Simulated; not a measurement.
# What other settings do to the phonons of SnGe (model cell, started as NiAs type), part 2 of 2

Which inputs matter for the phonons of SnGe (model cell, started as NiAs type), and which break the run?

DFT PBEsol, scalar-relativistic, plane waves, PAW; PAW set soft_1.

So far, highest frequency on the path or at a solved wavevector (cm⁻¹): step 3 (phonons on a q mesh) 159.

The structure was built from a prototype and need not be the compound's stable phase.

## (4) Test: Fermi-Dirac smearing 1 eV

The change under test: Fermi-Dirac smearing 1 eV. Smearing changes how the states near the Fermi level or the gap screen a displacement. Against the base run the input also has a 2×2×2 q mesh and a cap on SCF iterations.

Input file input.yaml:

```yaml
crystal:
  lattice:
    - [4.114802511, 0.0, 0.0]
    - [-2.0574012555, 3.5635235061, 0.0]
    - [0.0, 0.0, 6.5301797551]
  atoms:
    - { symbol: Ge, position: [0.0, 0.0, 0.0] }
    - { symbol: Ge, position: [0.0, 0.0, 0.5] }
    - { symbol: Sn, position: [0.3333333333, 0.6666666667, 0.25] }
    - { symbol: Sn, position: [0.6666666667, 0.3333333333, 0.75] }
kpoints:
  mp_grid: { grid: [12, 12, 8] }
hamiltonian:
  xc: pbesol
  pseudopotentials: { kind: paw, paw: { folder: soft_1 }, xc_functional: pbe }
scf:
  occupations: { method: fermi_dirac, width: 1.0 }
  max_iter: 50
output:
  eigenvalues: true
phonons:
  method: dfpt
  qmesh: [2, 2, 2]
  temperatures: { t_max: 1000, t_step: 50 }
  qpath:
    path:
      - [[0.0, 0.0, 0.0], [0.5, 0.0, 0.0], [0.33333333, 0.33333333, 0.0], [0.0, 0.0, 0.0], [0.0, 0.0, 0.5], [0.5, 0.0, 0.5], [0.33333333, 0.33333333, 0.5], [0.0, 0.0, 0.5]]
      - [[0.5, 0.0, 0.5], [0.5, 0.0, 0.0]]
      - [[0.33333333, 0.33333333, 0.5], [0.33333333, 0.33333333, 0.0]]
    npoints: 10
```

Launch:

```bash
$ dft run input.yaml --threads 4 --pin off --max-ram 10240MiB --backend cpu --events-out ev --progress --plain --runs-dir out
```

Numbers of over 12 decimals in the logs are rounded to 6 here.

Log:

```text
Warning: phonons: the dynamical matrix that this run interpolates holds no multipole term above the dipole-dipole one, and a site of this crystal is no centre of inversion, so its interpolated transverse optical and acoustic branches and sound speeds can stay off near Gamma, and the density of states and the thermodynamics with them. What a run solves at a wave vector of phonons.qpoints, Gamma apart, where the deck admits one, is free of this, and under fd what a larger phonons.supercell samples
band count auto-derived: 51 (N_el = 56.0; filled up to band 28; 34 by the electrons, moments and atoms)
Engine: dft, x86_64-unknown-linux-gnu
Pseudopotentials: kind: paw
Pseudopotential: Ge, paw, valence charge 14, recommended cutoff 420 eV (normal), soft_1/Ge.paw
Pseudopotential: Sn, paw, valence charge 14, recommended cutoff 420 eV (normal), soft_1/Sn.paw
Functional definition: PBEsol
  exchange = pbesol_x
  correlation = pbesol_c
Crystal: 4 atoms, lattice volume = 95.753 Å³
Basis set: ecut = 420 eV, 1833 PW (Γ), exchange–correlation on 60×60×96 points (8 copies of the dense FFT grid, shifted against one another)
Bands: 51, of which v1, the nominal top of the filled ones, is band 28 counted from 1 (27 counted from 0)
Symmetry: 24 space group operations
k-points: 95 of 1152
Non-local potential: Ge, projectors of the file, l = 0: 2, l = 1: 2, l = 2: 3, l = 3: 1
Non-local potential: Sn, projectors of the file, l = 0: 2, l = 1: 2, l = 2: 2, l = 3: 1
PAW form: soft (Blöchl's): semilocal exchange-correlation on the pseudo side does not see the compensation charge
PAW frozen core: Ge, regenerated for the run's functional, and the local potential with it (the file was generated under x = pbe(κ = 0.804, μ = 0.219515), c = pbe(β = 0.066725))
PAW frozen core: Sn, regenerated for the run's functional, and the local potential with it (the file was generated under x = pbe(κ = 0.804, μ = 0.219515), c = pbe(β = 0.066725))
PAW one-centre angular grid: Ge, 590 points (default); XC on 64 Gauss nodes
PAW one-centre angular grid: Sn, 590 points (default); XC on 64 Gauss nodes
Initial density: superposition of atomic densities (chi_scale 0.1, normalization cell, long waves kept (reshape's long-wave potential 0.00 eV rms))
Initial wavefunctions: pseudopotential atomic-orbital guess
Functional: x = pbesol(κ = 0.804, μ = 0.123457), c = pbesol(β = 0.046)
SCF iter   1: F=—  HF=-20409.362864 eV  |F-HF|=—  |Δ(HF+E_count)|=         —  Δρ=1.49e-2  dr2=2.37e-1  ethr=3.10e-3  ⟨swp⟩=11.8  Hψ=25180  notcnv=0
preconditioner: auto → Kerker (q_TF=auto, 2.495 Å⁻¹)  [metal: Δε(μ)=0.012 eV  Ē_g=27.102 eV  σ=1.000 eV  W_gap=0.00  n_scr=22 (ndim 8)  ℏωp=28.4 eV  f_vac=0.000  D(μ)=1.94/eV (n_scr^D=8)]
SCF iter   2: F=—  HF=-20409.329719 eV  |F-HF|=—  |Δ(HF+E_count)|=   3.31e-2  Δρ=1.00e-2  dr2=1.13e-1  ethr=4.23e-4  ⟨swp⟩=1.0  Hψ=5605  notcnv=0
SCF iter   3: F=—  HF=-20409.308443 eV  |F-HF|=—  |Δ(HF+E_count)|=   2.13e-2  Δρ=2.08e-3  dr2=4.42e-3  ethr=2.02e-4  ⟨swp⟩=3.0  Hψ=7815  notcnv=0
SCF iter   4: F=—  HF=-20409.307978 eV  |F-HF|=—  |Δ(HF+E_count)|=   4.65e-4  Δρ=1.22e-3  dr2=1.43e-3  ethr=7.90e-6  ⟨swp⟩=2.0  Hψ=7669  notcnv=0
SCF iter   5: F=—  HF=-20409.306650 eV  |F-HF|=—  |Δ(HF+E_count)|=   1.33e-3  Δρ=5.12e-4  dr2=3.91e-4  ethr=2.55e-6  ⟨swp⟩=2.7  Hψ=7502  notcnv=0
SCF iter   6: F=—  HF=-20409.306610 eV  |F-HF|=—  |Δ(HF+E_count)|=   3.96e-5  Δρ=2.34e-4  dr2=9.10e-5  ethr=6.98e-7  ⟨swp⟩=2.0  Hψ=5853  notcnv=0
SCF iter   7: F=—  HF=-20409.306601 eV  |F-HF|=—  |Δ(HF+E_count)|=   9.58e-6  Δρ=6.71e-5  dr2=5.14e-6  ethr=1.63e-7  ⟨swp⟩=2.3  Hψ=7549  notcnv=0
SCF iter   8: F=—  HF=-20409.306601 eV  |F-HF|=—  |Δ(HF+E_count)|=   3.38e-7  Δρ=9.40e-6  dr2=9.83e-8  ethr=9.17e-9  ⟨swp⟩=2.5  Hψ=6333  notcnv=0
SCF iter   9: F=—  HF=-20409.306601 eV  |F-HF|=—  |Δ(HF+E_count)|=   2.33e-8  Δρ=3.86e-6  dr2=1.47e-8  ethr=1.76e-10  ⟨swp⟩=2.1  Hψ=8098  notcnv=0
SCF iter  10: F=—  HF=-20409.306601 eV  |F-HF|=—  |Δ(HF+E_count)|=   7.79e-9  Δρ=3.87e-7  dr2=1.72e-10  ethr=2.62e-11  ⟨swp⟩=2.0  Hψ=7614  notcnv=0
SCF iter  11: F=-20409.306601 eV  HF=-20409.306601 eV  |F-HF|=3.64e-12  |Δ(HF+E_count)|=  1.06e-10  Δρ=6.61e-8  dr2=5.19e-12  ethr=1.00e-12  ⟨swp⟩=6.1  Hψ=23992  notcnv=0
SCF 1 converged in 11 iterations: F = -20409.306601 eV  dr2 = 5.19e-12
[...]
eigensolver tolerance schedule: the retry pair's looser diagonalisation over-reported the residual by 669353.91 of it (diagonalisation noise at an unbounded share of the residual, at the tolerance the schedule requests for it); recorded, not acted on — ethr = c·dr2/N_el stays at c = 1.0e-1
[...]
SCF 2 converged in 6 iterations: F = -20409.306601 eV  dr2 = 9.26e-12
phonons: the bands overlap, so this run is a metal and interpolates without the dipole-dipole term. If the crystal is really an insulator or semiconductor, its LO-TO splitting is missing
NSCF: frozen V_eff on 95 k-points
WARN: eigensolver did not converge (k=9): 1 band(s) unlocked after 20 sweeps at ethr=1.13e-12 eV (storage-precision floor; scheduled 1.00e-12 eV) (lowest unlocked band 50, counted from 0; max residual 6.82e-5 eV among the unlocked bands, 6.82e-5 eV over every band; other slots of this pass that fall short are told together in one closing line; warning suppressed until the next SCF loop or pass starts)
NSCF: frozen V_eff on 320 k-points
DFPT response loops at q = (0, 0, 0) (fractional): preconditioner auto → Kerker (q_TF=auto, 2.495 Å⁻¹) (partly filled bands, converged f_vac=0.000); β = 1.00, the filter's whole step (`scf.mixing.beta` (0.50) is not read by the response loops under this deck's `scf.mixing.preconditioner`; to damp them name `kerker` or `kerker_dos`, under which they read `scf.mixing.beta`, and type it under 1.00, their step now; both keys bind the ground state too); Broyden in place of MSR1
NSCF: frozen V_eff on 640 k-points
DFPT response loops at q = (0, 0, -0.5) (fractional): mixed as the last ones told, above
NSCF: frozen V_eff on 640 k-points
DFPT response loops at q = (0, -0.5, 0) (fractional): mixed as the last ones told, above
```

The job ended after 5.5 min (4 threads of AMD EPYC 7R13 (Zen 3), shared host; peak memory 3.5 GiB).

The run was cut off at the time limit after its SCF cycle had converged; no result of it is taken.

The program's message: “Warning:”

The fault put into the input: a smearing of electronvolts.

## (5) Test: Gaussian smearing 0.01 eV

The change under test: Gaussian smearing 0.01 eV. Smearing changes how the states near the Fermi level or the gap screen a displacement. Against the base run the input also has a 2×2×2 q mesh.

Edit input.yaml of step 4 so:

```diff
@@ -16,4 +16,3 @@
 scf:
-  occupations: { method: fermi_dirac, width: 1.0 }
-  max_iter: 50
+  occupations: { method: gaussian, width: 0.01 }
 output:
```

Log:

```text
Warning: phonons: the dynamical matrix that this run interpolates holds no multipole term above the dipole-dipole one, and a site of this crystal is no centre of inversion, so its interpolated transverse optical and acoustic branches and sound speeds can stay off near Gamma, and the density of states and the thermodynamics with them. What a run solves at a wave vector of phonons.qpoints, Gamma apart, where the deck admits one, is free of this, and under fd what a larger phonons.supercell samples
Engine: dft, x86_64-unknown-linux-gnu
Pseudopotentials: kind: paw
Pseudopotential: Ge, paw, valence charge 14, recommended cutoff 420 eV (normal), soft_1/Ge.paw
Pseudopotential: Sn, paw, valence charge 14, recommended cutoff 420 eV (normal), soft_1/Sn.paw
Functional definition: PBEsol
  exchange = pbesol_x
  correlation = pbesol_c
Crystal: 4 atoms, lattice volume = 95.753 Å³
Basis set: ecut = 420 eV, 1833 PW (Γ), exchange–correlation on 60×60×96 points (8 copies of the dense FFT grid, shifted against one another)
Bands: 34, of which v1, the nominal top of the filled ones, is band 28 counted from 1 (27 counted from 0)
Symmetry: 24 space group operations
k-points: 95 of 1152
Non-local potential: Ge, projectors of the file, l = 0: 2, l = 1: 2, l = 2: 3, l = 3: 1
Non-local potential: Sn, projectors of the file, l = 0: 2, l = 1: 2, l = 2: 2, l = 3: 1
PAW form: soft (Blöchl's): semilocal exchange-correlation on the pseudo side does not see the compensation charge
PAW frozen core: Ge, regenerated for the run's functional, and the local potential with it (the file was generated under x = pbe(κ = 0.804, μ = 0.219515), c = pbe(β = 0.066725))
PAW frozen core: Sn, regenerated for the run's functional, and the local potential with it (the file was generated under x = pbe(κ = 0.804, μ = 0.219515), c = pbe(β = 0.066725))
PAW one-centre angular grid: Ge, 590 points (default); XC on 64 Gauss nodes
PAW one-centre angular grid: Sn, 590 points (default); XC on 64 Gauss nodes
Initial density: superposition of atomic densities (chi_scale 0.1, normalization cell, long waves kept (reshape's long-wave potential 0.00 eV rms))
Initial wavefunctions: pseudopotential atomic-orbital guess
Functional: x = pbesol(κ = 0.804, μ = 0.123457), c = pbesol(β = 0.046)
SCF iter   1: F=—  HF=-20406.204716 eV  |F-HF|=—  |Δ(HF+E_count)|=         —  Δρ=1.70e-2  dr2=3.29e-1  ethr=3.10e-3  ⟨swp⟩=6.6  Hψ=13404  notcnv=0
preconditioner: auto → Kerker (q_TF=auto, 2.495 Å⁻¹)  [metal: Δε(μ)=0.010 eV  Ē_g=20.457 eV  σ=0.010 eV  W_gap=0.48  n_scr=22 (ndim 8)  ℏωp=28.4 eV  f_vac=0.000  D(μ)=2.71/eV (n_scr^D=22)]
SCF iter   2: F=—  HF=-20406.153379 eV  |F-HF|=—  |Δ(HF+E_count)|=   5.13e-2  Δρ=1.12e-2  dr2=1.46e-1  ethr=5.87e-4  ⟨swp⟩=2.0  Hψ=4417  notcnv=0  defer=146
SCF iter   3: F=—  HF=-20406.126977 eV  |F-HF|=—  |Δ(HF+E_count)|=   2.64e-2  Δρ=2.07e-3  dr2=6.62e-3  ethr=2.61e-4  ⟨swp⟩=2.3  Hψ=4277  notcnv=0  defer=146
SCF iter   4: F=—  HF=-20406.125521 eV  |F-HF|=—  |Δ(HF+E_count)|=   1.46e-3  Δρ=1.14e-3  dr2=1.81e-3  ethr=1.18e-5  ⟨swp⟩=2.0  Hψ=6168  notcnv=0  defer=146
SCF iter   5: F=—  HF=-20406.125345 eV  |F-HF|=—  |Δ(HF+E_count)|=   1.76e-4  Δρ=5.49e-4  dr2=4.84e-4  ethr=3.23e-6  ⟨swp⟩=2.0  Hψ=6168  notcnv=0  defer=146
SCF iter   6: F=—  HF=-20406.125422 eV  |F-HF|=—  |Δ(HF+E_count)|=   7.64e-5  Δρ=1.15e-4  dr2=1.50e-5  ethr=8.64e-7  ⟨swp⟩=2.0  Hψ=4057  notcnv=0  defer=146
SCF iter   7: F=—  HF=-20406.125422 eV  |F-HF|=—  |Δ(HF+E_count)|=   7.52e-8  Δρ=2.24e-5  dr2=3.59e-7  ethr=2.68e-8  ⟨swp⟩=2.1  Hψ=5612  notcnv=0  defer=146
SCF iter   8: F=—  HF=-20406.125421 eV  |F-HF|=—  |Δ(HF+E_count)|=   1.01e-6  Δρ=7.93e-6  dr2=6.64e-8  ethr=6.40e-10  ⟨swp⟩=2.0  Hψ=5743  notcnv=0  defer=146
SCF iter   9: F=—  HF=-20406.125421 eV  |F-HF|=—  |Δ(HF+E_count)|=   2.69e-8  Δρ=1.35e-6  dr2=1.81e-9  ethr=1.19e-10  ⟨swp⟩=2.0  Hψ=4788  notcnv=0  defer=146
SCF iter  10: F=—  HF=-20406.125421 eV  |F-HF|=—  |Δ(HF+E_count)|=  2.76e-10  Δρ=2.45e-7  dr2=5.87e-11  ethr=3.24e-12  ⟨swp⟩=2.0  Hψ=5740  notcnv=0  defer=146
SCF iter  11: F=-20406.125421 eV  HF=-20406.125421 eV  |F-HF|=7.28e-12  |Δ(HF+E_count)|=  3.64e-11  Δρ=4.34e-8  dr2=1.99e-12  ethr=1.00e-12  ⟨swp⟩=11.0  Hψ=17381  notcnv=0
SCF 1 converged in 11 iterations: F = -20406.125421 eV  dr2 = 1.99e-12
[...]
eigensolver tolerance schedule: the retry pair's looser diagonalisation over-reported the residual by 64225.67 of it (diagonalisation noise at an unbounded share of the residual, at the tolerance the schedule requests for it); recorded, not acted on — ethr = c·dr2/N_el stays at c = 1.0e-1
[...]
SCF 2 converged in 7 iterations: F = -20406.125421 eV  dr2 = 8.48e-12
[...]
phonons: the bands overlap, so this run is a metal and interpolates without the dipole-dipole term. If the crystal is really an insulator or semiconductor, its LO-TO splitting is missing
NSCF: frozen V_eff on 95 k-points
NSCF: frozen V_eff on 320 k-points
DFPT response loops at q = (0, 0, 0) (fractional): preconditioner auto → Kerker (q_TF=auto, 2.495 Å⁻¹) (partly filled bands, converged f_vac=0.001); β = 1.00, the filter's whole step (`scf.mixing.beta` (0.50) is not read by the response loops under this deck's `scf.mixing.preconditioner`; to damp them name `kerker` or `kerker_dos`, under which they read `scf.mixing.beta`, and type it under 1.00, their step now; both keys bind the ground state too); Broyden in place of MSR1
NSCF: frozen V_eff on 640 k-points
DFPT response loops at q = (0, 0, -0.5) (fractional): mixed as the last ones told, above
NSCF: frozen V_eff on 640 k-points
DFPT response loops at q = (0, -0.5, 0) (fractional): mixed as the last ones told, above
NSCF: frozen V_eff on 640 k-points
DFPT response loops at q = (0, -0.5, -0.5) (fractional): mixed as the last ones told, above
```

It took 5.5 min on 4 threads; peak memory 2.7 GiB.

The run was cut off at the time limit after its SCF cycle had converged; no result of it is taken.

The program's message: “Warning:”

## (6) Test: symmetry off

The change under test: symmetry off. The result should not change, only the cost. Against the base run the input also has no q mesh.

input.yaml, the sections that differ from step 5:

```yaml
crystal:
  lattice:
    - [4.114802511, 0.0, 0.0]
    - [-2.0574012555, 3.5635235061, 0.0]
    - [0.0, 0.0, 6.5301797551]
  atoms:
    - { symbol: Ge, position: [0.0, 0.0, 0.0] }
    - { symbol: Ge, position: [0.0, 0.0, 0.5] }
    - { symbol: Sn, position: [0.3333333333, 0.6666666667, 0.25] }
    - { symbol: Sn, position: [0.6666666667, 0.3333333333, 0.75] }
  symmetry: { detect: false }
scf:
  occupations: { method: methfessel_paxton, width: 0.2 }
phonons:
  method: dfpt
# kpoints, hamiltonian, output: as in step 5
```

Log:

```text
Engine: dft, x86_64-unknown-linux-gnu
Pseudopotentials: kind: paw
Pseudopotential: Ge, paw, valence charge 14, recommended cutoff 420 eV (normal), soft_1/Ge.paw
Pseudopotential: Sn, paw, valence charge 14, recommended cutoff 420 eV (normal), soft_1/Sn.paw
Functional definition: PBEsol
  exchange = pbesol_x
  correlation = pbesol_c
Crystal: 4 atoms, lattice volume = 95.753 Å³
Basis set: ecut = 420 eV, 1833 PW (Γ), exchange–correlation on 60×60×90 points (8 copies of the dense FFT grid, shifted against one another)
Bands: 34, of which v1, the nominal top of the filled ones, is band 28 counted from 1 (27 counted from 0)
Symmetry: 1 space group operations
k-points: 580 of 1152 (time reversal used)
Non-local potential: Ge, projectors of the file, l = 0: 2, l = 1: 2, l = 2: 3, l = 3: 1
Non-local potential: Sn, projectors of the file, l = 0: 2, l = 1: 2, l = 2: 2, l = 3: 1
PAW form: soft (Blöchl's): semilocal exchange-correlation on the pseudo side does not see the compensation charge
PAW frozen core: Ge, regenerated for the run's functional, and the local potential with it (the file was generated under x = pbe(κ = 0.804, μ = 0.219515), c = pbe(β = 0.066725))
PAW frozen core: Sn, regenerated for the run's functional, and the local potential with it (the file was generated under x = pbe(κ = 0.804, μ = 0.219515), c = pbe(β = 0.066725))
PAW one-centre angular grid: Ge, 590 points (default); XC on 64 Gauss nodes
PAW one-centre angular grid: Sn, 590 points (default); XC on 64 Gauss nodes
Initial density: superposition of atomic densities (chi_scale 0.1, normalization cell, long waves kept (reshape's long-wave potential 0.00 eV rms))
Initial wavefunctions: pseudopotential atomic-orbital guess
Functional: x = pbesol(κ = 0.804, μ = 0.123457), c = pbesol(β = 0.046)
SCF iter   1: F=—  HF=-20406.204845 eV  |F-HF|=—  |Δ(HF+E_count)|=         —  Δρ=1.70e-2  dr2=3.27e-1  ethr=3.10e-3  ⟨swp⟩=6.3  Hψ=78631  notcnv=0
preconditioner: auto → Kerker (q_TF=auto, 2.495 Å⁻¹)  [metal: Δε(μ)=0.027 eV  Ē_g=20.458 eV  σ=0.200 eV  W_gap=0.11  n_scr=22 (ndim 8)  ℏωp=28.4 eV  f_vac=0.000  D(μ)=1.71/eV (n_scr^D=8)]
SCF iter   2: F=—  HF=-20406.153777 eV  |F-HF|=—  |Δ(HF+E_count)|=   5.11e-2  S|Δr|=    0.00e0  Δρ=1.12e-2  dr2=1.47e-1  ethr=5.85e-4  ⟨swp⟩=1.0  Hψ=24360  notcnv=0
SCF iter   3: F=—  HF=-20406.127333 eV  |F-HF|=—  |Δ(HF+E_count)|=   2.64e-2  S|Δr|=    0.00e0  Δρ=2.05e-3  dr2=6.47e-3  ethr=2.62e-4  ⟨swp⟩=2.2  Hψ=24645  notcnv=0
SCF iter   4: F=—  HF=-20406.125919 eV  |F-HF|=—  |Δ(HF+E_count)|=   1.41e-3  S|Δr|=    0.00e0  Δρ=1.14e-3  dr2=1.83e-3  ethr=1.16e-5  ⟨swp⟩=2.1  Hψ=30310  notcnv=0
SCF iter   5: F=—  HF=-20406.125750 eV  |F-HF|=—  |Δ(HF+E_count)|=   1.68e-4  S|Δr|=    0.00e0  Δρ=5.52e-4  dr2=4.86e-4  ethr=3.27e-6  ⟨swp⟩=2.0  Hψ=35188  notcnv=0
SCF iter   6: F=—  HF=-20406.125827 eV  |F-HF|=—  |Δ(HF+E_count)|=   7.64e-5  S|Δr|=    0.00e0  Δρ=1.14e-4  dr2=1.53e-5  ethr=8.69e-7  ⟨swp⟩=2.0  Hψ=23735  notcnv=0
SCF iter   7: F=—  HF=-20406.125828 eV  |F-HF|=—  |Δ(HF+E_count)|=   1.65e-6  S|Δr|=    0.00e0  Δρ=2.30e-5  dr2=3.70e-7  ethr=2.73e-8  ⟨swp⟩=2.0  Hψ=35399  notcnv=0
SCF iter   8: F=—  HF=-20406.125832 eV  |F-HF|=—  |Δ(HF+E_count)|=   3.07e-6  S|Δr|=    0.00e0  Δρ=8.34e-6  dr2=7.31e-8  ethr=6.61e-10  ⟨swp⟩=2.0  Hψ=35763  notcnv=0  defer=213
SCF iter   9: F=—  HF=-20406.125831 eV  |F-HF|=—  |Δ(HF+E_count)|=   3.08e-8  S|Δr|=    0.00e0  Δρ=1.39e-6  dr2=2.09e-9  ethr=1.31e-10  ⟨swp⟩=2.0  Hψ=29640  notcnv=0  defer=213
SCF iter  10: F=—  HF=-20406.125831 eV  |F-HF|=—  |Δ(HF+E_count)|=  5.46e-11  S|Δr|=    0.00e0  Δρ=5.29e-7  dr2=2.87e-10  ethr=3.73e-12  ⟨swp⟩=2.0  Hψ=35669  notcnv=0  defer=213
SCF iter  11: F=—  HF=-20406.125831 eV  |F-HF|=—  |Δ(HF+E_count)|=  4.51e-10  S|Δr|=    0.00e0  Δρ=2.59e-7  dr2=5.44e-11  ethr=1.00e-12  ⟨swp⟩=2.0  Hψ=35447  notcnv=0  defer=213
SCF iter  12: F=-20406.125831 eV  HF=-20406.125831 eV  |F-HF|=3.64e-12  |Δ(HF+E_count)|=  4.00e-11  S|Δr|=    0.00e0  Δρ=6.96e-8  dr2=4.38e-12  ethr=1.00e-12  ⟨swp⟩=9.3  Hψ=103911  notcnv=0
SCF 1 converged in 12 iterations: F = -20406.125831 eV  dr2 = 4.38e-12
[...]
DFPT response loops at Γ: preconditioner auto → Kerker (q_TF=auto, 2.495 Å⁻¹) (partly filled bands, converged f_vac=0.001); β = 1.00, the filter's whole step (`scf.mixing.beta` (0.50) is not read by the response loops under this deck's `scf.mixing.preconditioner`; to damp them name `kerker` or `kerker_dos`, under which they read `scf.mixing.beta`, and type it under 1.00, their step now; both keys bind the ground state too); Broyden in place of MSR1
```

Elapsed: 5.3 min, on 4 threads; peak memory 5.6 GiB.

The run was cut off at the time limit after its SCF cycle had converged; no result of it is taken.

The program's message: “Warning:”

## (7) Summary of results

- highest optical mode at the zone centre (no LO-TO term), base: 147 cm⁻¹
- lowest optical zone-centre mode, base: 87.8 cm⁻¹

What this shows: With Fermi-Dirac smearing 1 eV the run was stopped at its time limit after 331 s, which says nothing on the setting. With Gaussian smearing 0.01 eV the run was stopped at its time limit after 331 s, which says nothing on the setting. With symmetry off the run was stopped at its time limit after 315 s, which says nothing on the setting. With no gap, or one that is small against the smearing, the frequencies hang on the k mesh and the smearing, most of all near Kohn anomalies. Spin-orbit coupling is left out, which can matter for the heavy elements here. The PAW files were made for PBE and serve the other functionals too. The starting cell was built on a prototype and not taken from a measurement, so the phase need not exist. These are harmonic frequencies at zero temperature: anharmonic shifts, linewidths and thermal expansion are left out.

[Logs are printed without paths, hosts, clocks, repeated set-up lines and the standing remarks that a program may print on its own settings, such as how far it seeks lower states.]

[Hosts, paths, dates, database ids (printed as entryN), source tags and the programs' standing remarks are cut or masked in the printed files.]
